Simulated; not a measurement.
# Simulated STM of Fe(111), part 2 of 3

What would an STM show on Fe(111) at several biases?

Plane-wave DFT, PBE-D3(BJ), built-in PAW (the session's first sound run).

So far, work function, upper face (eV): step 2 (relaxation) 3.95.

### Step 3. Band densities for the images

This step: plane-wave DFT, PBE-D3(BJ), built-in PAW; Tersoff-Hamann images.

In the Tersoff-Hamann model the current follows the density of the states between the Fermi level and the bias, at the tip's place. That density is a faint tail, so the mesh is dense, empty bands are added and converged tightly, and narrow windows give the spectrum.

Input file input.yaml:

```yaml
crystal:
  lattice:
    - [4.0587929215, 0.0, 0.0]
    - [-2.0293964607, 3.5150177787, 0.0]
    - [0.0, 0.0, 25.2849763629]
  atoms:
    - { symbol: Fe, position: [0.0, 0.0, 0.3361680026], spin: 2.5 }
    - { symbol: Fe, position: [0.6666666667, 0.3333333333, 0.3689344021], spin: 2.5 }
    - { symbol: Fe, position: [0.3333333333, 0.6666666667, 0.4017008016], spin: 2.5 }
    - { symbol: Fe, position: [0.0, 0.0, 0.4308586226], spin: 2.5 }
    - { symbol: Fe, position: [0.6666666667, 0.3333333333, 0.4637689337], spin: 2.5 }
    - { symbol: Fe, position: [0.3333333333, 0.6666666667, 0.4965726281], spin: 2.5 }
    - { symbol: Fe, position: [0.0, 0.0, 0.5271824543], spin: 2.5 }
    - { symbol: Fe, position: [0.6666666667, 0.3333333333, 0.559261919], spin: 2.5 }
    - { symbol: Fe, position: [0.3333333333, 0.6666666667, 0.5941340044], spin: 2.5 }
    - { symbol: Fe, position: [0.0, 0.0, 0.6205115606], spin: 2.5 }
    - { symbol: Fe, position: [0.6666666667, 0.3333333333, 0.6509249778], spin: 2.5 }
magnetization:
  spin_polarized: true
kpoints:
  mp_grid: { grid: [18, 18, 1] }
hamiltonian:
  xc: pbe
  dispersion: d3bj
scf:
  occupations: { method: fermi_dirac, width: 0.05 }
  convergence: { dr2_threshold: 1.0e-09 }
  n_extra_bands: 23
efield:
  axis: 3
  dipole_correction: true
  ramp_position: 0.97
  ramp_width: 0.06
output:
  band_densities:
    - { e_range: [-0.3, 0] }
    - { e_range: [-1.0, 0] }
    - { e_range: [-2.0, 0] }
    - { e_range: [0, 0.3] }
    - { e_range: [0, 1.0] }
    - { e_range: [0, 2.0] }
    - { e_range: [-2.0, -1.8] }
    - { e_range: [-1.8, -1.6] }
    - { e_range: [-1.6, -1.4] }
    - { e_range: [-1.4, -1.2] }
    - { e_range: [-1.2, -1.0] }
    - { e_range: [-1.0, -0.8] }
    - { e_range: [-0.8, -0.6] }
    - { e_range: [-0.6, -0.4] }
    - { e_range: [-0.4, -0.2] }
    - { e_range: [-0.2, 0.0] }
    - { e_range: [0.0, 0.2] }
    - { e_range: [0.2, 0.4] }
    - { e_range: [0.4, 0.6] }
    - { e_range: [0.6, 0.8] }
    - { e_range: [0.8, 1.0] }
    - { e_range: [1.0, 1.2] }
    - { e_range: [1.2, 1.4] }
    - { e_range: [1.4, 1.6] }
    - { e_range: [1.6, 1.8] }
    - { e_range: [1.8, 2.0] }
  band_residual_tolerance: 0.0001
  dos: { projected: true, e_range: [-5, 4] }
  write_potential: true
  write_density: true
  volumetric_format: npy
```

Launch:

```console
$ dft run input.yaml --threads 8 --pin off --max-ram 12288MiB --backend cpu --events-out ev --progress --plain --runs-dir out
```

Numbers of over 12 decimals in the logs are rounded to 6 here.

Output:

```text
Warning: the band count 111 (scf.n_extra_bands) hosts the net moment |M| = 27.5000 μB (N_el = 176) but caps the reachable moment at 2·n_bands − N_el = 46.0000 μB, below the 123 bands that the automatic rule leaves for it — a moment growing past the seed, or the majority channel's smearing tail, pins there with fewer empty majority states than that count leaves; raise or omit scf.n_extra_bands unless the cap is intended
[...]
Crystal: 11 atoms, lattice volume = 360.734 Å³
Basis set: ecut = 420 eV, 7057 PW (Γ)
Bands: 111, of which v1, the nominal top of the filled ones, is band 88 counted from 1 (87 counted from 0)
Symmetry: 6 space group operations
k-points: 37 of 324 (time reversal used)
[...]
Starting moments: Σ|m| = 27.5 μB on 11 of 11 sites
[...]
SCF iter   1: F=—  HF=-49281.220143 eV  |F-HF|=—  |Δ(HF+E_count)|=         —  Δρ=4.62e-2 (↑2.77e-2 ↓4.62e-2)  dr2=2.99e1  dr2_m=2.98e0  M=26.545 μB ∫|m|=26.829 μB  β_m=1.00  ethr=3.10e-3  p=-0.000 e·Å  D=-3.89e-7 V/Å  ΔV_dip=0.00 eV  dr2_dipole=7.76e-2  V_vac-E_F(+/−)=7.43/7.43 eV  ⟨swp⟩=8.6  Hψ=40220  notcnv=0  defer=9
[...]
SCF iter  18: F=-49283.525146 eV  HF=-49283.525146 eV  |F-HF|=2.18e-10  |Δ(HF+E_count)|=  1.24e-10  Δρ=1.08e-7 (↑1.08e-7 ↓1.05e-7)  dr2=1.73e-10  dr2_m=9.73e-12  M=27.262 μB ∫|m|=28.430 μB  ethr=1.00e-12  p=-0.008 e·Å  D=-3.83e-3 V/Å  ΔV_dip=0.10 eV  dr2_dipole=3.10e-11  V_vac-E_F(+/−)=3.91/3.81 eV  ⟨swp⟩=11.1  Hψ=33292  notcnv=0
[...]
SCF 1 converged in 18 iterations: F = -49283.525146 eV  dr2 = 1.73e-10
[...]
NSCF: frozen V_eff on 37 k-points
efield: sawtooth ramp at fractional position 0.9700 (kept from the solve that this one continues, or follows in the run), width 0.0600; the density the first Hamiltonian is built on has a dipole p = -0.008 e·Å; the dipole correction subtracts the counter field D = -3.83e-3 V/Å, which shifts the + side's vacuum level by +0.10 eV against the − side's; the planar-averaged density in the ramp window peaks in size at 2.7e-5 e/Å³
SCF converged after 18 iterations
Magnetization: 27.2619 μB (101.6309 up, 74.3691 down)
Absolute magnetization: 28.4311 μB (∫|ρ↑−ρ↓|, with the PAW one-centre terms)
[...]
Per-site moments (μB) at R_I (Å): [(2.840249, 0.987628), (2.446994, 0.989129), (2.523391, 0.989518), (2.316927, 0.987628), (2.307025, 0.989129), (2.288701, 0.989518), (2.265365, 0.973428), (2.300913, 0.956051), (2.524736, 1.005019), (2.341109, 0.973428), (2.764296, 0.956051)]
Free energy (F): -49283.525146 eV
[...]
Internal energy: -49283.413660 eV  (E = F + TS)
E sigma→0 (E₀):  -49283.469403 eV
Entropy (-TS):   -0.111486 eV (-10.135 meV/atom)
Fermi energy:    3.995226 eV
Dipole field:    D = -0.003834 V/Å  (p = -0.007642 e·Å, saw-weighted, corrected)
Work function:   Φ+ = 3.9073 eV   Φ− = 3.8103 eV
[...]
--- Band table (eV; the first three rows and the last of 74) ---
  k-point 0 ↑: bands = [... 84 lower, 2.7789, 2.8519, 2.8519, 2.9043, 2.9043, 3.0569, 3.0569, 3.1486, ... 19 higher]
  k-point 1 ↑: bands = [... 84 lower, 2.7676, 2.8408, 2.8548, 2.9133, 2.9280, 3.0557, 3.0619, 3.1443, ... 19 higher]
  k-point 2 ↑: bands = [... 84 lower, 2.7691, 2.8097, 2.8639, 2.9244, 2.9779, 3.0520, 3.0776, 3.1299, ... 19 higher]
  k-point 36 ↓: bands = [... 84 lower, 5.1700, 5.2341, 5.2676, 5.3011, 5.3889, 5.5438, 5.5661, 5.5724, ... 19 higher]
--- Band densities, each state counted as filled ---
  window                                       electrons  max residual (eV)  cut levels
  e_range: [-0.3, 0]                 2.728395 + 2.182099             4.8e-6           0
  e_range: [-1, 0]                  11.712963 + 9.966049             5.0e-6           0
  e_range: [-2, 0]                 26.793210 + 19.555556             5.5e-6           0
  e_range: [0, 0.3]                  1.080247 + 1.830247             3.6e-6           0
  e_range: [0, 1]                    2.308642 + 5.953704             3.6e-6           0
  e_range: [0, 2]                   4.283951 + 22.024691             6.3e-6           0
  e_range: [-2, -1.8]                1.515432 + 0.564815             2.4e-6           0
  e_range: [-1.8, -1.6]              2.339506 + 1.395062             2.7e-6           0
  e_range: [-1.6, -1.4]              2.712963 + 2.780864             2.8e-6           0
  e_range: [-1.4, -1.2]              3.959877 + 2.299383             2.6e-6           0
  e_range: [-1.2, -1]                4.552469 + 2.549383             2.5e-6           0
  e_range: [-1, -0.8]                3.929012 + 2.447531             2.7e-6           0
  e_range: [-0.8, -0.6]              2.280864 + 2.175926             2.2e-6           0
  e_range: [-0.6, -0.4]              1.922840 + 2.515432             4.0e-6           0
  e_range: [-0.4, -0.2]              1.660494 + 1.700617             3.9e-6           0
  e_range: [-0.2, 0]                 1.919753 + 1.126543             4.8e-6           0
  e_range: [0, 0.2]                  0.938272 + 1.200617             3.6e-6           0
  e_range: [0.2, 0.4]                0.382716 + 1.361111             3.4e-6           0
  e_range: [0.4, 0.6]                0.293210 + 0.527778             3.1e-6           0
  e_range: [0.6, 0.8]                0.379630 + 1.601852             3.0e-6           0
  e_range: [0.8, 1]                  0.314815 + 1.262346             2.8e-6           0
  e_range: [1, 1.2]                  0.391975 + 1.969136             3.8e-6           0
  e_range: [1.2, 1.4]                0.506173 + 3.141975             5.4e-6           0
  e_range: [1.4, 1.6]                0.358025 + 3.925926             5.3e-6           0
  e_range: [1.6, 1.8]                0.330247 + 3.027778             5.4e-6           0
  e_range: [1.8, 2]                  0.388889 + 4.006173             6.3e-6           0
```

Run time: 1.9 min. Hardware: 8 threads of Intel Xeon at 2.60GHz (Ice Lake), shared host; peak memory 3.9 GiB.

Reading the cycles: dr2 is the Hartree energy of the density residual (eV), the measure of convergence; HF is the Harris–Foulkes estimate of the energy, which meets the free energy F at convergence.

Numbers from this step:

* energy at zero smearing: -49283.4694 eV
* total moment: 27.26 μB
* work function, upper face: 3.907 eV
* work function, lower face: 3.810 eV
* dipole along the normal: -0.007642 e·Å
* decay constant at -0.3 V: 1.015 Å⁻¹
* decay constant at -1 V: 1.051 Å⁻¹
* decay constant at -2 V: 1.106 Å⁻¹
* decay constant at +0.3 V: 1.044 Å⁻¹
* decay constant at +1 V: 1.012 Å⁻¹
* decay constant at +2 V: 0.8767 Å⁻¹
* step between the vacuum levels: 0.09693 eV

Tip height over the top atom over a1 and a2. Constant current at the density 5.749e-05 e/Å^3, sample bias +1 V, tip polarisation 0.4 along the up spin.

Ten even steps from '_' (3.93 Å) to '@' (4.06 Å), each cell a mean:
```
******++++++++++++========================++++++++++++******
**++++++++++========------------------======++++++++++******
**++++++======------::::::::::::::------======++++++********
++++++====----::::::............::::----====++++++**********
++++====----::::....________......::::--====++++************
++++==----::....______________....::----==++++**************
++====--::::..______________....::----==++++******####******
++====--::....______________..::----==++++**############****
++==----::....__________....::--====++****######%%######****
++==----::....________....::--==++++**####%%%%%%%%%%####****
++==----::............::::--==++++**####%%%%%%%%%%%%%%##****
++==----::::::::::::::--====++**####%%%%@@@@@@@@@@%%%%##****
++====----::::::::----==++++**####%%@@@@@@@@@@@@@@%%%%##****
++====------------====++****##%%%%@@@@@@@@@@@@@@@@%%%%##****
++++==============++++****##%%%%@@@@@@@@@@@@@@@@%%%%####****
++++++========++++++****##%%%%%%@@@@@@@@@@@@@@@@%%%%####****
++++++++++++++++******####%%%%@@@@@@@@@@@@@@@@%%%%####******
++++++++++++++******######%%%%%%%%@@@@%%%%%%%%%%######******
**++++++++**********########%%%%%%%%%%%%%%%%########********
**********************########################**************
************************************************************
************++++++++++++++++++++++++++++++++++++++**********
```
Columns: a1 from 0 to 0.967; rows upwards: a2 from 0 to 0.967.

Tip height over the top atom over a1 and a2. Constant current at the density 3.912e-04 e/Å^3, sample bias -0.3 V.

Values in Å, 12 rows by 16 columns, each cell a mean:
```
2.42 2.42 2.42 2.43 2.43 2.44 2.45 2.45 2.45 2.45 2.44 2.43 2.42 2.42 2.42 2.42
2.43 2.42 2.41 2.39 2.38 2.38 2.37 2.37 2.38 2.38 2.39 2.40 2.42 2.43 2.43 2.43
2.45 2.42 2.39 2.36 2.33 2.32 2.31 2.32 2.34 2.36 2.40 2.42 2.45 2.46 2.47 2.46
2.47 2.43 2.38 2.34 2.30 2.28 2.29 2.31 2.35 2.40 2.44 2.48 2.51 2.52 2.52 2.50
2.49 2.43 2.37 2.32 2.29 2.29 2.32 2.36 2.42 2.48 2.53 2.56 2.58 2.59 2.57 2.54
2.50 2.43 2.37 2.33 2.32 2.33 2.38 2.44 2.50 2.56 2.61 2.63 2.64 2.63 2.60 2.56
2.49 2.43 2.38 2.36 2.36 2.40 2.46 2.52 2.59 2.64 2.67 2.69 2.68 2.66 2.62 2.56
2.48 2.42 2.39 2.39 2.41 2.46 2.52 2.58 2.64 2.68 2.70 2.71 2.69 2.65 2.60 2.54
2.45 2.42 2.41 2.42 2.46 2.51 2.57 2.62 2.67 2.69 2.70 2.69 2.66 2.62 2.57 2.51
2.43 2.42 2.42 2.45 2.49 2.53 2.58 2.63 2.66 2.67 2.67 2.65 2.61 2.57 2.52 2.47
2.42 2.42 2.43 2.46 2.49 2.53 2.57 2.59 2.61 2.61 2.60 2.57 2.54 2.50 2.46 2.44
2.41 2.42 2.43 2.45 2.47 2.50 2.52 2.54 2.54 2.54 2.52 2.50 2.47 2.45 2.43 2.42
```
Columns: a1 from 0 to 0.967; rows upwards: a2 from 0 to 0.967.

Tip height over the top atom over a1 and a2. Constant current at the density 2.973e-05 e/Å^3, sample bias -1 V.

Values in Å, 12 rows by 16 columns, each cell a mean:
```
3.98 3.98 3.98 3.98 3.98 3.99 3.99 3.99 3.99 3.99 3.99 3.99 3.98 3.98 3.98 3.98
3.98 3.98 3.98 3.97 3.97 3.97 3.97 3.97 3.97 3.97 3.97 3.98 3.98 3.98 3.99 3.99
3.99 3.98 3.97 3.96 3.96 3.95 3.95 3.95 3.96 3.97 3.97 3.98 3.99 3.99 4.00 3.99
3.99 3.98 3.97 3.96 3.95 3.95 3.95 3.95 3.96 3.97 3.99 4.00 4.01 4.01 4.01 4.00
4.00 3.98 3.97 3.96 3.95 3.95 3.95 3.96 3.98 4.00 4.01 4.02 4.03 4.03 4.02 4.01
4.00 3.98 3.97 3.96 3.95 3.96 3.97 3.98 4.00 4.02 4.03 4.04 4.04 4.04 4.03 4.02
4.00 3.98 3.97 3.96 3.97 3.97 3.99 4.01 4.03 4.04 4.05 4.06 4.06 4.05 4.04 4.02
4.00 3.98 3.97 3.97 3.98 3.99 4.01 4.03 4.04 4.06 4.06 4.07 4.06 4.05 4.03 4.01
3.99 3.98 3.98 3.98 3.99 4.01 4.02 4.04 4.05 4.06 4.06 4.06 4.05 4.04 4.02 4.01
3.99 3.98 3.98 3.99 4.00 4.01 4.03 4.04 4.05 4.05 4.05 4.05 4.04 4.02 4.01 4.00
3.98 3.98 3.99 3.99 4.00 4.01 4.02 4.03 4.03 4.03 4.03 4.02 4.01 4.01 4.00 3.99
3.98 3.98 3.99 3.99 4.00 4.00 4.01 4.01 4.01 4.01 4.01 4.00 4.00 3.99 3.99 3.98
```
Columns: a1 from 0 to 0.967; rows upwards: a2 from 0 to 0.967.

Tip height over the top atom over a1 and a2. Constant current at the density 5.243e-05 e/Å^3, sample bias -2 V, tip polarisation 0.4 along the up spin.

Ten even steps from '_' (3.94 Å) to '@' (4.07 Å), each cell a mean:
```
::::::::::::::--------------====--------------::::::::::::::
::::::::::::::::::::::::::------::::::::::::::::::::::::::::
::::::::::::::::::::::::::::::::::::::::::::::::::::::::::::
::::::::::::............................::::::::::::::::::::
----::::::........______________......::::::::--------------
----::::::....__________________....::::::------==========--
==----::::....________________....::::----======++++++++====
==----::....________________....::----====++++++****++++++==
====--::....______________..::::--====++****************++++
====--::....__________....::----==++****##############****++
++==--::......______....::--====++**####%%%%%%%%%%%%####**++
++==--::::..........::::--==++****##%%%%%%@@@@@@%%%%####**++
====--::::........::::--==++****##%%%%@@@@@@@@@@@@%%####**++
==----::::....::::----==++****##%%%%@@@@@@@@@@@@@@%%####**++
==--::::::::::::----==++****##%%%%@@@@@@@@@@@@@@%%%%##**++==
----::::::::::----====++**####%%@@@@@@@@@@@@@@%%%%##****++==
--::::::::::::----==++****##%%%%@@@@@@@@@@@@%%%%##****++==--
::::::::::::----====++****####%%%%%%%%%%%%%%####**++++==----
::::::::::::----====++****######%%%%%%######****++++==----::
::::::::::::----====++++******########******++++====----::::
::::::::::::----======++++++**********++++++====------::::::
....::::::::------========++++++++++========------::::::::::
```
Columns: a1 from 0 to 0.967; rows upwards: a2 from 0 to 0.967.

Density over a1 and a2. Constant height 4 Å over the top atom, sample bias -2 V.

Ten even steps from '0' (3.99 × 1e-5 e/Å³) to '9' (5.04 × 1e-5 e/Å³), each cell a mean:
```
111111222223333333322222111111
111111122222222222222211111111
111111111111111111111111111111
221111111100000111111112222222
222111100000000001111222222222
222111000000000001122223333333
322211000000000011223334444443
332211000000000112334445555444
432211000000011223445566666554
432211000000112334556677776654
432211000011123445677788777655
432211001112234566788898887655
432211111123345677899999887654
332111111233456778999999887654
322111122334567789999999876554
322111122345567889999998776543
221111223345667889999887665433
211112223445667788888776554332
111112233445667777777665543322
111112233445566666665554432221
111112223344455555554443322211
111112223333444444443332221111
```
Columns: a1 from 0 to 0.967; rows upwards: a2 from 0 to 0.967.

Local density of states 4 A over the top atom against energy, zero at the Fermi level; values in e/(Å³ eV):

```csv
energy (eV),mean over the cell,over Fe (atom 11)
-1.90,8.9e-6,9.7e-6
-1.70,1.1e-5,1.1e-5
-1.50,9.8e-6,8.8e-6
-1.30,2.0e-5,2.3e-5
-1.10,2.0e-5,2.8e-5
-0.90,7.4e-6,1.0e-5
-0.70,1.3e-5,1.5e-5
-0.50,9.4e-6,1.1e-5
-0.30,5.6e-5,6.3e-5
-0.10,6.3e-5,7.3e-5
0.10,1.0e-4,1.1e-4
0.30,6.0e-5,5.6e-5
0.50,1.7e-5,1.9e-5
0.70,1.3e-4,1.4e-4
0.90,4.6e-5,5.2e-5
1.10,1.2e-4,1.4e-4
1.30,2.2e-4,2.6e-4
1.50,4.4e-4,5.2e-4
1.70,2.0e-4,2.6e-4
1.90,2.0e-4,2.6e-4
```

Spin polarisation of the vacuum states at 4 A against energy, zero at the Fermi level:

| energy (eV) | mean over the cell | over Fe (atom 11) |
| --- | --- | --- |
| -1.90 | 0.820 | 0.820 |
| -1.70 | 0.718 | 0.741 |
| -1.50 | 0.0793 | 0.210 |
| -1.30 | 0.327 | 0.506 |
| -1.10 | 0.624 | 0.759 |
| -0.90 | 0.480 | 0.611 |
| -0.70 | -0.0512 | 0.117 |
| -0.50 | -0.0682 | 0.117 |
| -0.30 | 0.697 | 0.734 |
| -0.10 | 0.505 | 0.589 |
| 0.10 | -0.354 | -0.218 |
| 0.30 | -0.270 | 0.0302 |
| 0.50 | 0.515 | 0.781 |
| 0.70 | -0.643 | -0.585 |
| 0.90 | -0.789 | -0.735 |
| 1.10 | 0.432 | 0.367 |
| 1.30 | 0.744 | 0.667 |
| 1.50 | -0.307 | -0.305 |
| 1.70 | 0.258 | 0.206 |
| 1.90 | 0.353 | 0.378 |

States from -1 to 0 eV. Planar mean of the window's density against height over the top atom:

```csv
height over the top atom (Å),planar mean of the window's density (e/Å³)
1.50,0.00478
1.75,0.00294
2.00,0.00178
2.25,0.00108
2.50,6.5e-4
2.75,3.9e-4
3.00,2.4e-4
3.25,1.4e-4
3.50,8.4e-5
3.75,5.0e-5
4.00,3.0e-5
4.25,1.8e-5
4.50,1.0e-5
4.75,6.0e-6
5.00,3.5e-6
5.25,2.1e-6
5.50,1.2e-6
5.75,7.0e-7
6.00,4.1e-7
6.25,2.3e-7
6.50,1.4e-7
6.75,7.8e-8
7.00,4.5e-8
```

Projected DOS per atom over height of the atomic layer and energy from the Fermi level. Layers: Fe Fe Fe Fe Fe Fe Fe Fe Fe Fe Fe from below.

Ten even steps from '0' (0.16 states/eV) to '9' (3.36 states/eV), each cell a mean:
```
00000000000
00000000000
00000000000
01111111110
24445554443
54354345345
64433333446
21211111212
21100100112
32122222122
64344444345
47567786584
59998989896
77655455667
42321212324
63443434445
74434344447
44445553444
12221213222
11222222221
01121212110
00011111000
```
Columns: height of the atomic layer (Å) from 8.5 to 16.5 (not evenly spaced); rows upwards: energy from the Fermi level (eV) from -4.97 to 3.92.

Site moment by atom:

| atom | site moment (μB) |
| --- | --- |
| Fe1 | 2.84 |
| Fe2 | 2.45 |
| Fe3 | 2.52 |
| Fe4 | 2.32 |
| Fe5 | 2.31 |
| Fe6 | 2.29 |
| Fe7 | 2.27 |
| Fe8 | 2.30 |
| Fe9 | 2.52 |
| Fe10 | 2.34 |
| Fe11 | 2.76 |

[end of part 2 of 3]

[Logs are printed without paths, hosts, clocks, repeated set-up lines and the standing remarks that a program may print on its own settings, such as how far it seeks lower states.]

[Hosts, paths, dates, database ids (printed as entryN), source tags and the programs' standing remarks are cut or masked in the printed files.]
